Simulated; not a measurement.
**Phonons of Pd-Rh stack of (111) layers**

Question: is the lattice of Pd-Rh stack of (111) layers stable, and if so, what are its coupling constant and resistivity?

Main program and level: unnamed code; DFT PBEsol, scalar-relativistic, plane waves, PAW; PAW set soft_1.

**1. The starting structure**

The cell holds 2 atoms: 1 Pd and 1 Rh. Its edges and angles: a = 2.687 Å, b = 2.687 Å, c = 13.194 Å, α = 90.0°, β = 90.0°, γ = 120.0°. Vacuum lies along c.

**2. Relaxation**

The structure is brought to rest under this functional.

Contents of input.yaml:

```yaml
crystal:
  lattice:
    - [2.68701, 0.0, 0.0]
    - [-1.3435, 2.32702, 0.0]
    - [0.0, 0.0, 13.19393]
  atoms:
    - { symbol: Pd, position: [0.0, 0.0, 0.41685833] }
    - { symbol: Rh, position: [0.33333333, 0.66666667, 0.58314167] }
  periodic: [true, true, false]
kpoints:
  mp_grid: { grid: [12, 12, 1] }
hamiltonian:
  xc: pbesol
  pseudopotentials: { kind: paw, paw: { folder: soft_1 }, xc_functional: pbe }
scf:
  occupations: { method: gaussian, width: 0.1 }
output:
  forces: true
  stress: true
  eigenvalues: true
relax:
  adjacent_minimum: "off"
  f_tol: 0.005
  max_steps: 80
  cell: { stress_2d_tol: 0.02 }
```

Command:

```bash
dft run input.yaml --threads 4 --pin off --max-ram 12288MiB --backend cpu --events-out ev --progress --plain --runs-dir out
```

Numbers of over 12 decimals in the logs are rounded to 6 here.

Output:

```text
Warning: crystal.periodic: the lattice vector that does not repeat stood 0.000° off the slab's normal, 13.194 Å along it as the deck builds it. The run solves the slab on a vector along the normal, 28.188 Å long, with every atom where it was (on the deck's vector they left 11.00 Å outside them, and the widest stretch free of ions among them is 2.19 Å). A fractional position that the run reports is one of the run's ce [...]
crystal.periodic: the lattice vector that does not repeat stood 0.000° off the slab's normal, 13.194 Å along it as the deck builds it. The run solves the slab on a vector along the normal, 28.188 Å long, with every atom where it was (on the deck's vector they left 11.00 Å outside them, and the widest stretch free of ions among them is 2.19 Å). A fractional position that the run reports is one of the run's cell, which [...]
Engine: dft, aarch64-unknown-linux-gnu
Pseudopotentials: kind: paw
Pseudopotential: Pd, paw, valence charge 18, recommended cutoff 420 eV (normal), soft_1/Pd.paw
Pseudopotential: Rh, paw, valence charge 17, recommended cutoff 420 eV (normal), soft_1/Rh.paw
Functional definition: PBEsol
  exchange = pbesol_x
  correlation = pbesol_c
Crystal: 2 atoms, lattice volume = 176.251 Å³
Basis set: ecut = 420 eV, 3497 PW (Γ), exchange–correlation on 36×36×384 points (8 copies of the dense FFT grid, shifted against one another)
Bands: 22, of which v1, the nominal top of the filled ones, is band 18 counted from 1 (17 counted from 0)
Symmetry: 6 space group operations
Space group: P3m1 (ITA 156), of the structure as read, at distance tolerance 5.6e-5 Å
k-points: 19 of 144 (time reversal used)
Non-local potential: Pd, projectors of the file, l = 0: 2, l = 1: 2, l = 2: 2, l = 3: 1
Non-local potential: Rh, projectors of the file, l = 0: 3, l = 1: 2, l = 2: 2, l = 3: 1
PAW form: soft (Blöchl's): semilocal exchange-correlation on the pseudo side does not see the compensation charge
PAW frozen core: Pd, regenerated for the run's functional, and the local potential with it (the file was generated under x = pbe(κ = 0.804, μ = 0.219515), c = pbe(β = 0.066725))
PAW frozen core: Rh, regenerated for the run's functional, and the local potential with it (the file was generated under x = pbe(κ = 0.804, μ = 0.219515), c = pbe(β = 0.066725))
PAW one-centre angular grid: Pd, 590 points (default); XC on 64 Gauss nodes
PAW one-centre angular grid: Rh, 590 points (default); XC on 64 Gauss nodes
Initial density: superposition of atomic densities (neutral atoms: chi_scale 0, normalization atom)
Initial wavefunctions: pseudopotential atomic-orbital guess
Functional: x = pbesol(κ = 0.804, μ = 0.123457), c = pbesol(β = 0.046)
SCF iter   1: F=—  HF=-13248.148325 eV  |F-HF|=—  |Δ(HF+E_count)|=         —  Δρ=1.16e-1  dr2=1.01e2  ethr=3.10e-3  ⟨swp⟩=13.5  Hψ=3412  notcnv=0
preconditioner: auto → LDOS  [metal: Δε(μ)=0.055 eV  Ē_g=6.738 eV  σ=0.100 eV  W_gap=0.29  n_scr=18 (ndim 8)  ℏωp=12.2 eV  f_vac=0.776  D(μ)=4.31/eV (n_scr^D=18)  β→1.0]
SCF iter   2: F=—  HF=-13246.125568 eV  |F-HF|=—  |Δ(HF+E_count)|=    2.02e0  Δρ=7.27e-2  dr2=9.37e0  ethr=3.10e-3  ⟨swp⟩=5.1  Hψ=1460  notcnv=0  defer=4
SCF iter   3: F=—  HF=-13243.752965 eV  |F-HF|=—  |Δ(HF+E_count)|=    2.37e0  Δρ=2.15e-2  dr2=1.99e0  ethr=3.10e-3  ⟨swp⟩=3.9  Hψ=1430  notcnv=0  defer=3
SCF iter   4: F=—  HF=-13243.751011 eV  |F-HF|=—  |Δ(HF+E_count)|=   1.95e-3  Δρ=9.20e-3  dr2=5.61e-1  ethr=3.10e-3  ⟨swp⟩=3.7  Hψ=889  notcnv=0  defer=2
SCF iter   5: F=—  HF=-13243.732102 eV  |F-HF|=—  |Δ(HF+E_count)|=   1.89e-2  Δρ=3.36e-3  dr2=1.74e-2  ethr=1.60e-3  ⟨swp⟩=3.0  Hψ=589  notcnv=0  defer=2
SCF iter   6: F=—  HF=-13243.739229 eV  |F-HF|=—  |Δ(HF+E_count)|=   7.13e-3  Δρ=2.08e-3  dr2=5.16e-3  ethr=4.97e-5  ⟨swp⟩=3.7  Hψ=1098  notcnv=0  defer=2
SCF iter   7: F=—  HF=-13243.738624 eV  |F-HF|=—  |Δ(HF+E_count)|=   6.05e-4  Δρ=6.36e-4  dr2=7.55e-4  ethr=1.47e-5  ⟨swp⟩=3.2  Hψ=925  notcnv=0  defer=2
SCF iter   8: F=—  HF=-13243.738573 eV  |F-HF|=—  |Δ(HF+E_count)|=   5.10e-5  Δρ=3.85e-4  dr2=1.83e-4  ethr=2.16e-6  ⟨swp⟩=3.8  Hψ=1083  notcnv=0  defer=2
SCF iter   9: F=—  HF=-13243.738562 eV  |F-HF|=—  |Δ(HF+E_count)|=   1.16e-5  Δρ=1.47e-4  dr2=8.13e-5  ethr=5.23e-7  ⟨swp⟩=1.9  Hψ=653  notcnv=0  defer=2
SCF iter  10: F=—  HF=-13243.738534 eV  |F-HF|=—  |Δ(HF+E_count)|=   2.78e-5  Δρ=3.72e-5  dr2=6.13e-6  ethr=2.32e-7  ⟨swp⟩=2.6  Hψ=710  notcnv=0  defer=2
SCF iter  11: F=—  HF=-13243.738535 eV  |F-HF|=—  |Δ(HF+E_count)|=   8.68e-7  Δρ=1.15e-5  dr2=4.94e-7  ethr=1.75e-8  ⟨swp⟩=3.7  Hψ=962  notcnv=0  defer=2
SCF iter  12: F=-13243.738535 eV  HF=-13243.738535 eV  |F-HF|=2.32e-8  |Δ(HF+E_count)|=   1.12e-7  Δρ=3.55e-6  dr2=2.49e-8  ethr=2.86e-10  ⟨swp⟩=17.1  Hψ=2913  notcnv=0
SCF 1 converged in 12 iterations: F = -13243.738535 eV  dr2 = 2.49e-8
  greatest PAW one-centre occupation: 0.999 electrons in one spin orbital (limit 2), on the Rh atom at site 1 (counted from 0), in its partial waves of l = 0
relax step   1: F+E_penalty+E_count = -13243.73853505 eV  Δ(F+E_penalty+E_count) = +0.000e0 eV  max|allowed force component| = 6.443e-2 eV/Å  Δτ_max = 0.0000 Å  P = -6.042 N/m  Ω = 176.251 Å³  fix = [c, alpha, beta]  reactions: c -0.000 N/m  (12 SCF iters, dr2 threshold 1.00e-7 eV, accepted)
Crystal: 2 atoms, lattice volume = 166.305 Å³
Basis set: ecut = 420 eV, 3329 PW (Γ), exchange–correlation on 36×36×384 points (8 copies of the dense FFT grid, shifted against one another)
Initial density: handed on by an earlier stage of this run
Initial wavefunctions: those handed on with the density
iter 1 solved again at ethr=1.73e-3 eV; its pass at ethr=3.10e-3 eV (dr2=6.06e-1 eV) is discarded
SCF iter   1: F=—  HF=-13243.826403 eV  |F-HF|=—  |Δ(HF+E_count)|=         —  Δρ=9.33e-3  dr2=6.07e-1  ethr=1.73e-3  ⟨swp⟩=1.5  Hψ=3240  notcnv=0
preconditioner: auto → LDOS  [metal: Δε(μ)=0.064 eV  Ē_g=7.173 eV  σ=0.100 eV  W_gap=0.33  n_scr=18 (ndim 8)  ℏωp=12.6 eV  f_vac=0.776  D(μ)=4.54/eV (n_scr^D=18)  β→1.0]
SCF iter   2: F=—  HF=-13243.809713 eV  |F-HF|=—  |Δ(HF+E_count)|=   1.67e-2  Δρ=4.42e-3  dr2=1.05e-1  ethr=1.73e-3  ⟨swp⟩=2.6  Hψ=535  notcnv=0
SCF iter   3: F=—  HF=-13243.807042 eV  |F-HF|=—  |Δ(HF+E_count)|=   2.67e-3  Δρ=2.83e-3  dr2=3.44e-2  ethr=3.00e-4  ⟨swp⟩=2.4  Hψ=606  notcnv=0
SCF iter   4: F=—  HF=-13243.805739 eV  |F-HF|=—  |Δ(HF+E_count)|=   1.30e-3  Δρ=5.05e-4  dr2=3.78e-4  ethr=9.84e-5  ⟨swp⟩=1.8  Hψ=492  notcnv=0
SCF iter   5: F=—  HF=-13243.806107 eV  |F-HF|=—  |Δ(HF+E_count)|=   3.67e-4  Δρ=2.84e-4  dr2=1.28e-4  ethr=1.08e-6  ⟨swp⟩=3.3  Hψ=1046  notcnv=0
[...]
SCF iter   1: F=—  HF=-13243.809306 eV  |F-HF|=—  |Δ(HF+E_count)|=         —  Δρ=1.98e-3  dr2=4.40e-3  ethr=1.32e-5  ⟨swp⟩=4.1  Hψ=2996  notcnv=0
preconditioner: auto → LDOS  [metal: Δε(μ)=0.005 eV  Ē_g=7.166 eV  σ=0.100 eV  W_gap=0.03  n_scr=18 (ndim 8)  ℏωp=12.5 eV  f_vac=0.775  D(μ)=5.76/eV (n_scr^D=22)  β→1.0]
SCF iter   2: F=—  HF=-13243.809915 eV  |F-HF|=—  |Δ(HF+E_count)|=   6.09e-4  Δρ=1.31e-3  dr2=8.46e-3  ethr=1.26e-5  ⟨swp⟩=3.2  Hψ=950  notcnv=0
SCF iter   3: F=—  HF=-13243.808388 eV  |F-HF|=—  |Δ(HF+E_count)|=   1.53e-3  Δρ=2.92e-4  dr2=3.31e-4  ethr=1.26e-5  ⟨swp⟩=3.1  Hψ=883  notcnv=0
SCF iter   4: F=—  HF=-13243.808417 eV  |F-HF|=—  |Δ(HF+E_count)|=   2.88e-5  Δρ=1.61e-4  dr2=1.42e-4  ethr=9.46e-7  ⟨swp⟩=3.2  Hψ=861  notcnv=0
SCF iter   5: F=—  HF=-13243.808413 eV  |F-HF|=—  |Δ(HF+E_count)|=   3.76e-6  Δρ=7.01e-5  dr2=6.01e-5  ethr=4.05e-7  ⟨swp⟩=2.2  Hψ=582  notcnv=0
SCF iter   6: F=—  HF=-13243.808414 eV  |F-HF|=—  |Δ(HF+E_count)|=   1.69e-6  Δρ=3.62e-5  dr2=4.34e-6  ethr=1.72e-7  ⟨swp⟩=1.6  Hψ=526  notcnv=0
SCF iter   7: F=—  HF=-13243.808415 eV  |F-HF|=—  |Δ(HF+E_count)|=   4.03e-7  Δρ=1.44e-5  dr2=5.79e-7  ethr=1.24e-8  ⟨swp⟩=2.7  Hψ=750  notcnv=0
SCF iter   8: F=-13243.808415 eV  HF=-13243.808415 eV  |F-HF|=1.12e-7  |Δ(HF+E_count)|=   3.78e-7  Δρ=9.32e-6  dr2=1.92e-7  ethr=5.71e-10  ⟨swp⟩=13.3  Hψ=2624  notcnv=0
SCF 3 converged in 8 iterations: F = -13243.808415 eV  dr2 = 1.92e-7
relax step   3: F+E_penalty+E_count = -13243.80841511 eV  Δ(F+E_penalty+E_count) = -2.333e-3 eV  max|allowed force component| = 1.197e-1 eV/Å  Δτ_max = 0.0235 Å  P = -0.230 N/m  Ω = 166.813 Å³  energy of the carried Pulay correction = +6.360e-4 eV  fix = [c, alpha, beta]  reactions: c -0.000 N/m  (8 SCF iters, dr2 threshold 2.00e-7 eV, accepted)
[...]
relax step   4: F+E_penalty+E_count = -13243.80956454 eV  Δ(F+E_penalty+E_count) = -1.149e-3 eV  max|allowed force component| = 5.205e-3 eV/Å  Δτ_max = 0.0096 Å  P = -0.066 N/m  Ω = 166.974 Å³  energy of the carried Pulay correction = +6.248e-4 eV  fix = [c, alpha, beta]  reactions: c -0.000 N/m  (7 SCF iters, dr2 threshold 2.00e-7 eV, accepted)
[...]
relax step   5: F+E_penalty+E_count = -13243.80957457 eV  Δ(F+E_penalty+E_count) = -1.002e-5 eV  max|allowed force component| = 7.364e-5 eV/Å  Δτ_max = 0.0002 Å  P = -0.001 N/m  Ω = 166.913 Å³  energy of the carried Pulay correction = +6.291e-4 eV  fix = [c, alpha, beta]  reactions: c -0.000 N/m  (6 SCF iters, dr2 threshold 7.41e-9 eV, accepted)
Initial wavefunctions: pseudopotential atomic-orbital guess (no wavefunctions were taken with the density)
iter 1 solved again at ethr=2.03e-6 eV; its pass at ethr=3.10e-3 eV (dr2=7.10e-4 eV) is discarded
SCF iter   1: F=—  HF=-13243.808756 eV  |F-HF|=—  |Δ(HF+E_count)|=         —  Δρ=6.34e-5  dr2=1.29e-6  ethr=2.03e-6  ⟨swp⟩=5.1  Hψ=5100  notcnv=0
eigensolver tolerance schedule: the retry pair's looser diagonalisation over-reported the residual by 547.73 of it (diagonalisation noise at 0.56 of the residual, at the tolerance the schedule requests for it); recorded, not acted on — ethr = c·dr2/N_el stays at c = 1.0e-1
preconditioner: auto → LDOS  [metal: Δε(μ)=0.009 eV  Ē_g=7.207 eV  σ=0.100 eV  W_gap=0.05  n_scr=18 (ndim 8)  ℏωp=12.5 eV  f_vac=0.776  D(μ)=5.78/eV (n_scr^D=22)  β→1.0]
SCF iter   2: F=—  HF=-13243.808756 eV  |F-HF|=—  |Δ(HF+E_count)|=   4.21e-7  Δρ=2.92e-5  dr2=1.15e-6  ethr=3.70e-9  ⟨swp⟩=5.1  Hψ=1393  notcnv=0
SCF iter   3: F=—  HF=-13243.808756 eV  |F-HF|=—  |Δ(HF+E_count)|=   2.76e-7  Δρ=7.46e-6  dr2=1.24e-7  ethr=3.29e-9  ⟨swp⟩=2.9  Hψ=861  notcnv=0
SCF iter   4: F=—  HF=-13243.808756 eV  |F-HF|=—  |Δ(HF+E_count)|=   2.40e-8  Δρ=2.10e-6  dr2=1.14e-8  ethr=3.54e-10  ⟨swp⟩=3.7  Hψ=996  notcnv=0
SCF iter   5: F=—  HF=-13243.808756 eV  |F-HF|=—  |Δ(HF+E_count)|=   1.54e-8  Δρ=4.48e-7  dr2=2.02e-10  ethr=3.25e-11  ⟨swp⟩=3.3  Hψ=882  notcnv=0
SCF iter   6: F=—  HF=-13243.808756 eV  |F-HF|=—  |Δ(HF+E_count)|=   3.31e-9  Δρ=1.57e-7  dr2=1.97e-11  ethr=1.00e-12  ⟨swp⟩=3.7  Hψ=972  notcnv=0
SCF iter   7: F=—  HF=-13243.808756 eV  |F-HF|=—  |Δ(HF+E_count)|=   1.43e-9  Δρ=5.70e-8  dr2=2.01e-11  ethr=1.00e-12  ⟨swp⟩=15.2  Hψ=3354  notcnv=0
SCF iter   8: F=—  HF=-13243.808756 eV  |F-HF|=—  |Δ(HF+E_count)|=  2.06e-10  Δρ=4.23e-8  dr2=1.50e-11  ethr=1.00e-12  ⟨swp⟩=1.1  Hψ=419  notcnv=0
SCF iter   9: F=—  HF=-13243.808756 eV  |F-HF|=—  |Δ(HF+E_count)|=  3.46e-11  Δρ=1.81e-8  dr2=2.86e-12  ethr=1.00e-12  ⟨swp⟩=1.0  Hψ=418  notcnv=0
SCF iter  10: F=-13243.808756 eV  HF=-13243.808756 eV  |F-HF|=4.18e-11  |Δ(HF+E_count)|=  1.64e-11  Δρ=5.12e-9  dr2=1.40e-13  ethr=1.00e-12  ⟨swp⟩=8.4  Hψ=2199  notcnv=0
SCF 6 converged in 10 iterations: F = -13243.808756 eV  dr2 = 1.40e-13
relax step   6: F+E_penalty+E_count = -13243.80875568 eV  Δ(F+E_penalty+E_count) = +8.189e-4 eV  max|allowed force component| = 3.034e-4 eV/Å  Δτ_max = 0.0000 Å  P = +0.018 N/m  Ω = 166.913 Å³  fix = [c, alpha, beta]  reactions: c +0.000 N/m  stress off target by 1.79e-2 N/m on what of the cell is left free  SCF on the basis re-selected at this cell (its energy is not comparable with the rows above)  (10 SCF iters)
basis re-selected at this cell: Δ(F+E_penalty+E_count) = +8.189e-4 eV, ΔP = +0.018 N/m vs the last step (what re-selecting the basis moved, of the pressure what is left beyond the Pulay correction that the steps carried, after the strain that the cell walked since its last selection, with what the two solves' SCF thresholds leave and, on support functions, any second-order correction that the steps lacked; it is no m [...]
SCF converged after 10 iterations
Free energy (F): -13243.808756 eV
Harris-Foulkes:  -13243.808756 eV  (|F-HF|=4.18e-11)
Internal energy: -13243.779858 eV  (E = F + TS)
E sigma→0 (E₀):  -13243.794307 eV
Entropy (-TS):   -0.028897 eV (-14.449 meV/atom)
Fermi energy:    -5.290099 eV
--- Per-component energies (eV) ---
  E_band       = -1140.187407
  E_kinetic    = 985.502054
  E_local      = -109420.982914  (includes V_loc(G=0)·N_el)
  E_nonlocal   = 674.390440
  E_hartree    = 53881.692142
  E_xc         = -336.830913
  E_vxc        = -425.388030  (∫ρ·V_xc dr)
  E_paw        = -7285.953624  (= ΣΔE_a)
  E_vpaw       = -717.093562  (= ΣTr[D̂ρ^β])
  E_aug_tail   = 0.000306  (compensation charges beyond the density's cutoff)
  E_ewald      = 48257.823925
  E_core_change = 0.578726  (= ΣΔE_core)
  E_smearing   = -0.028897  (= −TS)
  E_closure    = 0.000000  (closes the sum)
  Σ components = -13243.808756   (vs F -13243.808756, Δ=0.00e0)
--- Forces (eV/Å), atoms counted from 1 ---
  atom   1  Pd    -0.00000000     0.00000000    -0.00030332
  atom   2  Rh     0.00000000    -0.00000000     0.00030344
  max |Σ_I F_I| component: 1.27e-7 eV/Å
--- 2D stress c σ (N/m, compression-positive) ---
        0.017868       0.000000      -0.000000
        0.000000       0.017868       0.000000
       -0.000000       0.000000       0.000000
  P = ½ c Tr σ = 0.0179 N/m
--- Band table (eV; the first three rows and the last of 19) ---
  k-point 0: bands = [... 14 lower, -7.8472, -6.3878, -6.2245, -6.2245, -5.0451, -5.0451, -4.3464, -0.2014]
  k-point 1: bands = [... 14 lower, -7.6588, -6.8898, -6.2805, -6.0465, -5.4627, -5.0638, -3.4079, -0.0034]
  k-point 2: bands = [... 14 lower, -7.4443, -7.1664, -6.6163, -6.3712, -5.1194, -4.9290, -2.0842, 0.5831]
  k-point 18: bands = [... 14 lower, -7.8238, -6.6016, -5.8700, -5.3996, 2.6562, 2.6611, 2.8886, 4.6154]
--- Relaxed structure (5 steps of the walk, 5 accepted, 1 SCFs on fresh bases) ---
  F+E_penalty+E_count = -13243.80875568 eV   max|allowed force component| = 3.034e-4 eV/Å   (the final SCF, on the basis selected at the relaxed cell)
  cell:  # Å, volume = 166.9127 Å³
    - [2.614859, -2.8092366528504546e-6, 0]
    - [-1.307427, 2.264536, 0]
    - [0, 0, 28.187861]
  atoms:
    - { symbol: Pd, position: [2.6625740055321894e-19, 3.674117583164288e-17, 0.193932] }
    - { symbol: Rh, position: [0.333333, 0.666667, 0.274140] }
```

Elapsed: 16 s, on 4 threads of Arm Neoverse V2, shared host; peak memory 0.48 GiB.

Relaxation path:

| step | energy less that of the first step (eV) | largest force component (eV/Å) | volume (Å³) |
| --- | --- | --- | --- |
| 1 | 0.0000 | 0.0644 | 176.25 |
| 2 | -0.0675 | 0.2100 | 166.31 |
| 3 | -0.0699 | 0.1197 | 166.81 |
| 4 | -0.0710 | 0.0052 | 166.97 |
| 5 | -0.0710 | 0.0001 | 166.91 |
| 6* | -0.0702 | 0.0003 | 166.91 |

Relaxation steps marked * repeat the geometry before them on a plane-wave basis chosen anew for their cell, so energy and pressure can jump there.

Forces are held to the 6 operations that the run works with; a distortion that breaks them can't arise in this run.

| cell as run | before | after | change |
| --- | --- | --- | --- |
| a (Å) | 2.687 | 2.615 | -2.7 % |
| b (Å) | 2.687 | 2.615 | -2.7 % |

The atoms that moved most (Å, along periodic axes as changes of fractional coordinates times the final cell, across vacuum about the mean position):

| atom | dx | dy | dz | length |
| --- | --- | --- | --- | --- |
| Pd1 | 0.000 | 0.000 | -0.033 | 0.033 |
| Rh2 | 0.000 | 0.000 | 0.033 | 0.033 |

Final coordinates:

```xyz
2
Lattice="2.6149 0.0000 0.0000 -1.3074 2.2645 0.0000 0.0000 0.0000 28.1879" Properties=species:S:1:pos:R:3
Pd    0.0000    0.0000    5.4665
Rh    0.0000    1.5097    7.7274
```

This step gave:

```yaml
metallic_on_mesh: yes
gap_on_the_k_mesh: 0 eV
```

The relaxation ends with a largest force component of 3.0e-4 eV/Å.

**3. Relaxing tightly for phonons**

Phonons are second derivatives about the minimum, so the remaining forces must be small: the thresholds are tightened.

input.yaml, the sections that differ from step 2:

```yaml
crystal:
  lattice:
    - [2.6148593437, -2.8092e-06, 0.0]
    - [-1.307427239, 2.2645360236, 0.0]
    - [0.0, 0.0, 28.1878614963]
  atoms:
    - { symbol: Pd, position: [0.0, 0.0, 0.1939315314] }
    - { symbol: Rh, position: [0.3333333333, 0.6666666667, 0.2741398049] }
  periodic: [true, true, false]
scf:
  occupations: { method: methfessel_paxton, width: 0.2 }
relax:
  adjacent_minimum: "off"
  f_tol: 0.001
  max_steps: 60
  cell: { stress_2d_tol: 0.002 }
# kpoints, hamiltonian, output: as in step 2
```

Output:

```text
[the first part of the log is left out]
  E_xc         = -336.836553
  E_vxc        = -425.395487  (∫ρ·V_xc dr)
  E_paw        = -7285.957314  (= ΣΔE_a)
  E_vpaw       = -717.101066  (= ΣTr[D̂ρ^β])
  E_aug_tail   = 0.000305  (compensation charges beyond the density's cutoff)
  E_ewald      = 48268.152201
  E_core_change = 0.578726  (= ΣΔE_core)
  E_smearing   = -0.011394  (= −TS)
  E_closure    = -0.000000  (closes the sum)
  Σ components = -13243.799180   (vs F -13243.799180, Δ=0.00e0)
--- Forces (eV/Å), atoms counted from 1 ---
[...]
0.000957       0.000000       0.000000
        0.000000       0.000957      -0.000000
        0.000000      -0.000000       0.000000
  P = ½ c Tr σ = 0.0010 N/m
--- Band table (eV; the first three rows and the last of 19) ---
[...]
--- Relaxed structure (3 steps of the walk, 3 accepted, 1 SCFs on fresh bases) ---
[...]
cell:  # Å, volume = 166.8711 Å³
    - [2.614534, -2.8088566934039185e-6, 0]
    - [-1.307264, 2.264254, 0]
    - [0, 0, 28.1878614963]
  atoms:
    - { symbol: Pd, position: [0, -3.700743415524895e-17, 0.193922] }
    - { symbol: Rh, position: [0.333333, 0.666667, 0.274150] }
```

It took 11 s on 4 threads; peak memory 0.46 GiB.

Little changed from the start: no atom moved by 0.005 Å and no cell edge by 0.1 %.

(Continued in part 2 of 3.)

[Logs are printed without paths, hosts, clocks, repeated set-up lines and the standing remarks that a program may print on its own settings, such as how far it seeks lower states.]

[Hosts, paths, dates, database ids (printed as entryN), source tags and the programs' standing remarks are cut or masked in the printed files.]
